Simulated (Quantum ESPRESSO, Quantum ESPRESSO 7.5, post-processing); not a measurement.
## Ag(111), 5 layers: cutoff convergence

Wanted: the cheapest sound input for Ag(111), 5 layers, from a series that sets result against time.

Main program and level: Quantum ESPRESSO 7.5; plane-wave DFT, PBE, SSSP efficiency pseudopotentials.

Most raw output is cut from this account.

### 1. The structure

The cell holds 5 atoms: 5 Ag. Its edges and angles: a = 2.892 Å, b = 2.892 Å, c = 25.445 Å, α = 90.0°, β = 90.0°, γ = 60.0°. It derives from Ag. Vacuum lies along c.

### 2. Ground state: ecutwfc 68 Ry, ecutrho 544 Ry

The first run is the reference of the series.

File c0.in:

```
&control
  prefix = 'c0'
  outdir = './out'
  pseudo_dir = './pseudo'
  calculation = 'scf'
  tprnfor = .true.
/
&system
  ibrav = 0
  nat = 5
  ntyp = 1
  ecutwfc = 68
  ecutrho = 544
  occupations = 'smearing'
  smearing = 'mv'
  degauss = 0.02
  assume_isolated = 'esm'
  esm_bc = 'bc1'
/
&electrons
  conv_thr = 1e-07
  mixing_beta = 0.4
  electron_maxstep = 120
  mixing_mode = 'local-TF'
/
ATOMIC_SPECIES
  Ag  107.8682  Ag_ONCV_PBE-1.0.oncvpsp.upf
CELL_PARAMETERS angstrom
  2.89206673505298 0.00000000000000 0.00000000000000
  1.44603336752649 2.50460326199580 0.00000000000000
  0.00000000000000 0.00000000000000 25.44545040394228
ATOMIC_POSITIONS crystal
  Ag  0.666666666700 0.666666666700 -0.185601949543
  Ag  0.000000000000 0.000000000000 -0.092800974771
  Ag  0.333333333300 0.333333333300 0.000000000000
  Ag  0.666666666700 0.666666666700 0.092800974771
  Ag  0.000000000000 0.000000000000 0.185601949543
K_POINTS automatic
  12 12 1 0 0 0
```

Started as:

```bash
$ OMP_NUM_THREADS=1 mpirun -n 4 pw.x -nk 4 -in c0.in > c0.out
```

It took 3.4 min on 4 MPI ranks of Arm Neoverse V2, shared host; peak memory 1.1 GiB; 14 min of CPU time.

This step gave:

```
free energy                                                    : -19545.8291 eV
Fermi energy                                                   : -4.455 eV
vacuum line at the lower end of the cell, over the Fermi level : 4.455 eV
vacuum line at the upper end of the cell, over the Fermi level : 4.455 eV
```

The potential energy, planar mean oscillates, so the rows of the table below give means over windows of 2.33 Å about each position, cut where the curve ends. Its maxima inside the range that stand out by 2 % of the span (Å: eV): -3.5: 0.742, -1.2: 0.816, 1.2: 0.816, 3.5: 0.742. Its minima: -4.7: -26.3, -2.3: -26.4, 0.0: -26.3, 2.3: -26.4, 4.7: -26.3.

Electrostatic potential energy of an electron; zero at the Fermi level. Potential energy, planar mean against z; means over each step:

```csv
z (Å),"potential energy, planar mean (eV)"
-11.55,4.46
-9.22,4.45
-6.89,3.89
-4.56,-9.93
-2.23,-10.1
0.10,-9.95
2.43,-10.1
4.76,-9.84
7.09,4.11
9.41,4.45
11.75,4.46
```

The program's own clock; routines nest. Time by routine:

```csv
routine,wall time (s),calls
PWSCF,206.3,1
electrons,203.3,1
c_bands,176.9,22
cegterg,156.3,111
h_psi,100.7,1282
fftw,80.78,59216
vloc_psi,80.09,1282
sum_band,11.05,22
calbec,10.5,1302
h_psi:calbec,10.1,1282
add_vuspsi,10.07,1282
mix_rho,9.09,22
v_of_rho,5.85,22
ffts,4.96,2140
```

The vacuum levels are read from the outermost 0.7 Å of the cell on either side.

The run needed 21 iterations to bring the estimated error under 1e-07 Ry; the largest force on any atom, held or free, is 0.16 eV/Å.

Inside the slab this potential holds the local part of the pseudopotentials, which can be repulsive at the nuclei; only its value in the vacuum has a meaning of its own.

### 3. Self-consistent run: ecutwfc 56 Ry, ecutrho 448 Ry

c1.in is the input of step 2 with these lines changed:

```diff
@@ -1,3 +1,3 @@
 &control
-  prefix = 'c0'
+  prefix = 'c1'
   outdir = './out'
@@ -11,4 +11,4 @@
   ntyp = 1
-  ecutwfc = 68
-  ecutrho = 544
+  ecutwfc = 56
+  ecutrho = 448
   occupations = 'smearing'
```

Started as:

```bash
$ OMP_NUM_THREADS=1 mpirun -n 4 pw.x -nk 4 -in c1.in > c1.out
```

Run time: 2.7 min. Hardware: 4 MPI ranks; peak memory 1 GiB; 11 min of CPU time.

Read from the output:

- free energy: -19545.8284 eV
- Fermi energy: -4.457 eV
- vacuum line at the lower end of the cell, over the Fermi level: 4.457 eV
- vacuum line at the upper end of the cell, over the Fermi level: 4.457 eV

The program's own clock; routines nest. Time by routine:

```csv
routine,wall time (s),calls
PWSCF,163,1
electrons,160.5,1
c_bands,136.4,23
cegterg,119.6,116
h_psi,81.35,1361
fftw,70.24,54252
vloc_psi,66.99,1361
sum_band,10.52,23
mix_rho,7.55,23
calbec,7.35,1381
h_psi:calbec,7.04,1361
add_vuspsi,7.04,1361
v_of_rho,5.66,23
ffts,4.43,2151
```

Counted from each run's own zero (the Fermi level), the vacuum level differs from the first run's by +1 meV.

### 4. Ground state: ecutwfc 45 Ry, ecutrho 360 Ry

c2.in is the input of step 3 with these lines changed:

```diff
@@ -1,3 +1,3 @@
 &control
-  prefix = 'c1'
+  prefix = 'c2'
   outdir = './out'
@@ -11,4 +11,4 @@
   ntyp = 1
-  ecutwfc = 56
-  ecutrho = 448
+  ecutwfc = 45
+  ecutrho = 360
   occupations = 'smearing'
```

Started as:

```bash
$ OMP_NUM_THREADS=1 mpirun -n 4 pw.x -nk 4 -in c2.in > c2.out
```

Run time: 91 s. Hardware: 4 MPI ranks; peak memory 0.62 GiB; 6.1 min of CPU time.

Numbers from this step:

- free energy: -19545.7678 eV
- Fermi energy: -4.455 eV
- vacuum line at the lower end of the cell, over the Fermi level: 4.455 eV
- vacuum line at the upper end of the cell, over the Fermi level: 4.455 eV

The program's own clock; routines nest. Time by routine:

```csv
routine,wall time (s),calls
PWSCF,90.3,1
electrons,88.49,1
c_bands,75.23,20
cegterg,63.15,100
h_psi,41.24,1088
fftw,34.74,43310
vloc_psi,33.09,1088
sum_band,5.73,20
mix_rho,4.53,20
calbec,4.22,1108
h_psi:calbec,4,1088
add_vuspsi,3.97,1088
cdiaghg,3.46,1078
v_of_rho,2.8,20
```

Counted from each run's own zero (the Fermi level), the vacuum level differs from the first run's by -0 meV.

### 5. Self-consistent run: ecutwfc 38 Ry, ecutrho 304 Ry

c3.in is the input of step 4 with these lines changed:

```diff
@@ -1,3 +1,3 @@
 &control
-  prefix = 'c2'
+  prefix = 'c3'
   outdir = './out'
@@ -11,4 +11,4 @@
   ntyp = 1
-  ecutwfc = 45
-  ecutrho = 360
+  ecutwfc = 38
+  ecutrho = 304
   occupations = 'smearing'
```

Started as:

```bash
$ OMP_NUM_THREADS=1 mpirun -n 4 pw.x -nk 4 -in c3.in > c3.out
```

Wall time 82 s (4 MPI ranks); peak memory 0.64 GiB; 5.4 min of CPU time.

Numbers from this step:

| Quantity | Value |
| --- | --- |
| free energy | -19544.6152 eV |
| Fermi energy | -4.466 eV |
| vacuum line at the lower end of the cell, over the Fermi level | 4.466 eV |
| vacuum line at the upper end of the cell, over the Fermi level | 4.466 eV |

The program's own clock; routines nest. Time by routine:

```csv
routine,wall time (s),calls
PWSCF,81.11,1
electrons,79.72,1
c_bands,65.87,24
cegterg,58.33,120
h_psi,38.58,1069
fftw,32.97,50800
vloc_psi,31.3,1069
sum_band,5.59,24
mix_rho,5.02,24
calbec,3.75,1089
h_psi:calbec,3.58,1069
add_vuspsi,3.54,1069
cdiaghg,3.36,1059
v_of_rho,3.08,24
```

Counted from each run's own zero (the Fermi level), the vacuum level differs from the first run's by +10 meV.

### 6. SCF with pw.x: ecutwfc 31 Ry, ecutrho 248 Ry

c4.in is the input of step 5 with these lines changed:

```diff
@@ -1,3 +1,3 @@
 &control
-  prefix = 'c3'
+  prefix = 'c4'
   outdir = './out'
@@ -11,4 +11,4 @@
   ntyp = 1
-  ecutwfc = 38
-  ecutrho = 304
+  ecutwfc = 31
+  ecutrho = 248
   occupations = 'smearing'
```

Started as:

```bash
$ OMP_NUM_THREADS=1 mpirun -n 4 pw.x -nk 4 -in c4.in > c4.out
```

Run time: 52 s. Hardware: 4 MPI ranks; peak memory 0.43 GiB; 3.5 min of CPU time.

Read from the output:

- free energy: -19533.7553 eV
- Fermi energy: -4.547 eV
- vacuum line at the lower end of the cell, over the Fermi level: 4.547 eV
- vacuum line at the upper end of the cell, over the Fermi level: 4.547 eV

The program's own clock; routines nest. Time by routine:

```csv
routine,wall time (s),calls
PWSCF,51.76,1
electrons,50.67,1
c_bands,42.42,19
cegterg,36.23,95
h_psi,24.57,877
fftw,21.65,38576
vloc_psi,20.45,877
sum_band,3.82,19
mix_rho,2.97,19
cdiaghg,2.76,867
calbec,2.14,897
h_psi:calbec,2.02,877
add_vuspsi,2,877
ffts,1.95,1725
```

Counted from each run's own zero (the Fermi level), the vacuum level differs from the first run's by +92 meV.

### 7. Self-consistent run: ecutwfc 25 Ry, ecutrho 200 Ry

c5.in is the input of step 6 with these lines changed:

```diff
@@ -1,3 +1,3 @@
 &control
-  prefix = 'c4'
+  prefix = 'c5'
   outdir = './out'
@@ -11,4 +11,4 @@
   ntyp = 1
-  ecutwfc = 31
-  ecutrho = 248
+  ecutwfc = 25
+  ecutrho = 200
   occupations = 'smearing'
```

Started as:

```bash
$ OMP_NUM_THREADS=1 mpirun -n 4 pw.x -nk 4 -in c5.in > c5.out
```

Wall time 34 s (4 MPI ranks); peak memory 0.36 GiB.

This step gave:

```
free energy                                                    : -19482.9757 eV
Fermi energy                                                   : -4.869 eV
vacuum line at the lower end of the cell, over the Fermi level : 4.868 eV
vacuum line at the upper end of the cell, over the Fermi level : 4.868 eV
```

The program's own clock; routines nest. Time by routine:

```csv
routine,wall time (s),calls
PWSCF,33.45,1
electrons,32.7,1
c_bands,28.07,19
cegterg,24.18,95
h_psi,15.07,797
fftw,12.82,38852
vloc_psi,12.09,797
cdiaghg,2.62,787
sum_band,2.15,19
calbec,1.55,817
h_psi:calbec,1.46,797
add_vuspsi,1.45,797
mix_rho,1.31,19
v_of_rho,1.12,19
```

Counted from each run's own zero (the Fermi level), the vacuum level differs from the first run's by +412 meV.

### 8. Ground state: ecutwfc 20 Ry, ecutrho 160 Ry

c6.in is the input of step 7 with these lines changed:

```diff
@@ -1,3 +1,3 @@
 &control
-  prefix = 'c5'
+  prefix = 'c6'
   outdir = './out'
@@ -11,4 +11,4 @@
   ntyp = 1
-  ecutwfc = 25
-  ecutrho = 200
+  ecutwfc = 20
+  ecutrho = 160
   occupations = 'smearing'
```

Started as:

```bash
$ OMP_NUM_THREADS=1 mpirun -n 4 pw.x -nk 4 -in c6.in > c6.out
```

Run time: 18 s. Hardware: 4 MPI ranks; peak memory 0.3 GiB.

This step gave:

| Quantity | Value |
| --- | --- |
| free energy | -19343.9016 eV |
| Fermi energy | -5.669 eV |
| slope of the potential below | -0.008759 eV/Å |
| vacuum line at the lower end of the cell, over the Fermi level | 5.667 eV |
| slope of the potential above | 0.01045 eV/Å |
| vacuum line at the upper end of the cell, over the Fermi level | 5.666 eV |

The program's own clock; routines nest. Time by routine:

```csv
routine,wall time (s),calls
PWSCF,17.23,1
electrons,16.73,1
c_bands,14.27,18
cegterg,12.37,90
h_psi,6.12,576
vloc_psi,4.16,576
fftw,4.13,36856
cdiaghg,1.9,571
calbec,1.03,596
h_psi:calbec,0.96,576
add_vuspsi,0.95,576
sum_band,0.91,18
v_of_rho,0.76,19
mix_rho,0.69,18
```

Counted from each run's own zero (the Fermi level), the vacuum level differs from the first run's by +1211 meV.

### 9. The series side by side

All levels:

```csv
level,vacuum level over the Fermi level (eV),its change from the first (meV),energy from the first (meV an atom),SCF iterations,wall time (s),peak memory (GiB),CPU time (s)
"ecutwfc 68 Ry, ecutrho 544 Ry",4.455,0,0,21,206.9,1.07,827
"ecutwfc 56 Ry, ecutrho 448 Ry",4.457,1.2,0.1363,22,163.6,1.01,653.5
"ecutwfc 45 Ry, ecutrho 360 Ry",4.455,-0.2013,12.25,19,90.9,0.62,363.1
"ecutwfc 38 Ry, ecutrho 304 Ry",4.466,10.18,242.8,23,81.74,0.64,326.2
"ecutwfc 31 Ry, ecutrho 248 Ry",4.547,91.64,2415,18,52.39,0.43,209
"ecutwfc 25 Ry, ecutrho 200 Ry",4.868,412.4,12571,18,34.05,0.36,135.7
"ecutwfc 20 Ry, ecutrho 160 Ry",5.666,1211,40386,18,17.83,0.3,70.82
```

### 10. Summary of results

| Quantity | Value |
| --- | --- |
| vacuum level over the Fermi level, ecutwfc 68 Ry, ecutrho 544 Ry | 4.455 eV |
| cheapest step of the main series that, with all steps before it, keeps the vacuum level within 20 meV of the first | ecutwfc 38 Ry, ecutrho 304 Ry: +10 meV, 5.4 min of CPU time against 14 min |
| setting with the largest shift of the level | ecutwfc 20 Ry, ecutrho 160 Ry: +1211 meV |

The cheapest step of the main series that, with all steps before it, keeps the vacuum level within 20 meV of the first is ecutwfc 38 Ry, ecutrho 304 Ry: +10 meV, 5.4 min of CPU time against 14 min. Over the series the energy moves by up to 40386 meV an atom and the vacuum level by up to 1211 meV. At the customary cutoff (third row) the total energy is still 12 meV an atom off while the level is within 1 meV. The times come from a shared host and are rough. Peak memory is sampled during the run and can miss the peak. The geometry is as built, not relaxed.

[Logs are printed without paths, hosts, clocks, repeated set-up lines and the standing remarks that a program may print on its own settings, such as how far it seeks lower states.]

[Hosts, paths, dates, database ids (printed as entryN), source tags and the programs' standing remarks are cut or masked in the printed files.]

[Maps of the electrostatic potential energy from the unnamed code leave out the sawtooth potential of an applied field or a dipole correction, so their vacuum need not be flat; planar profiles and work functions include it.]
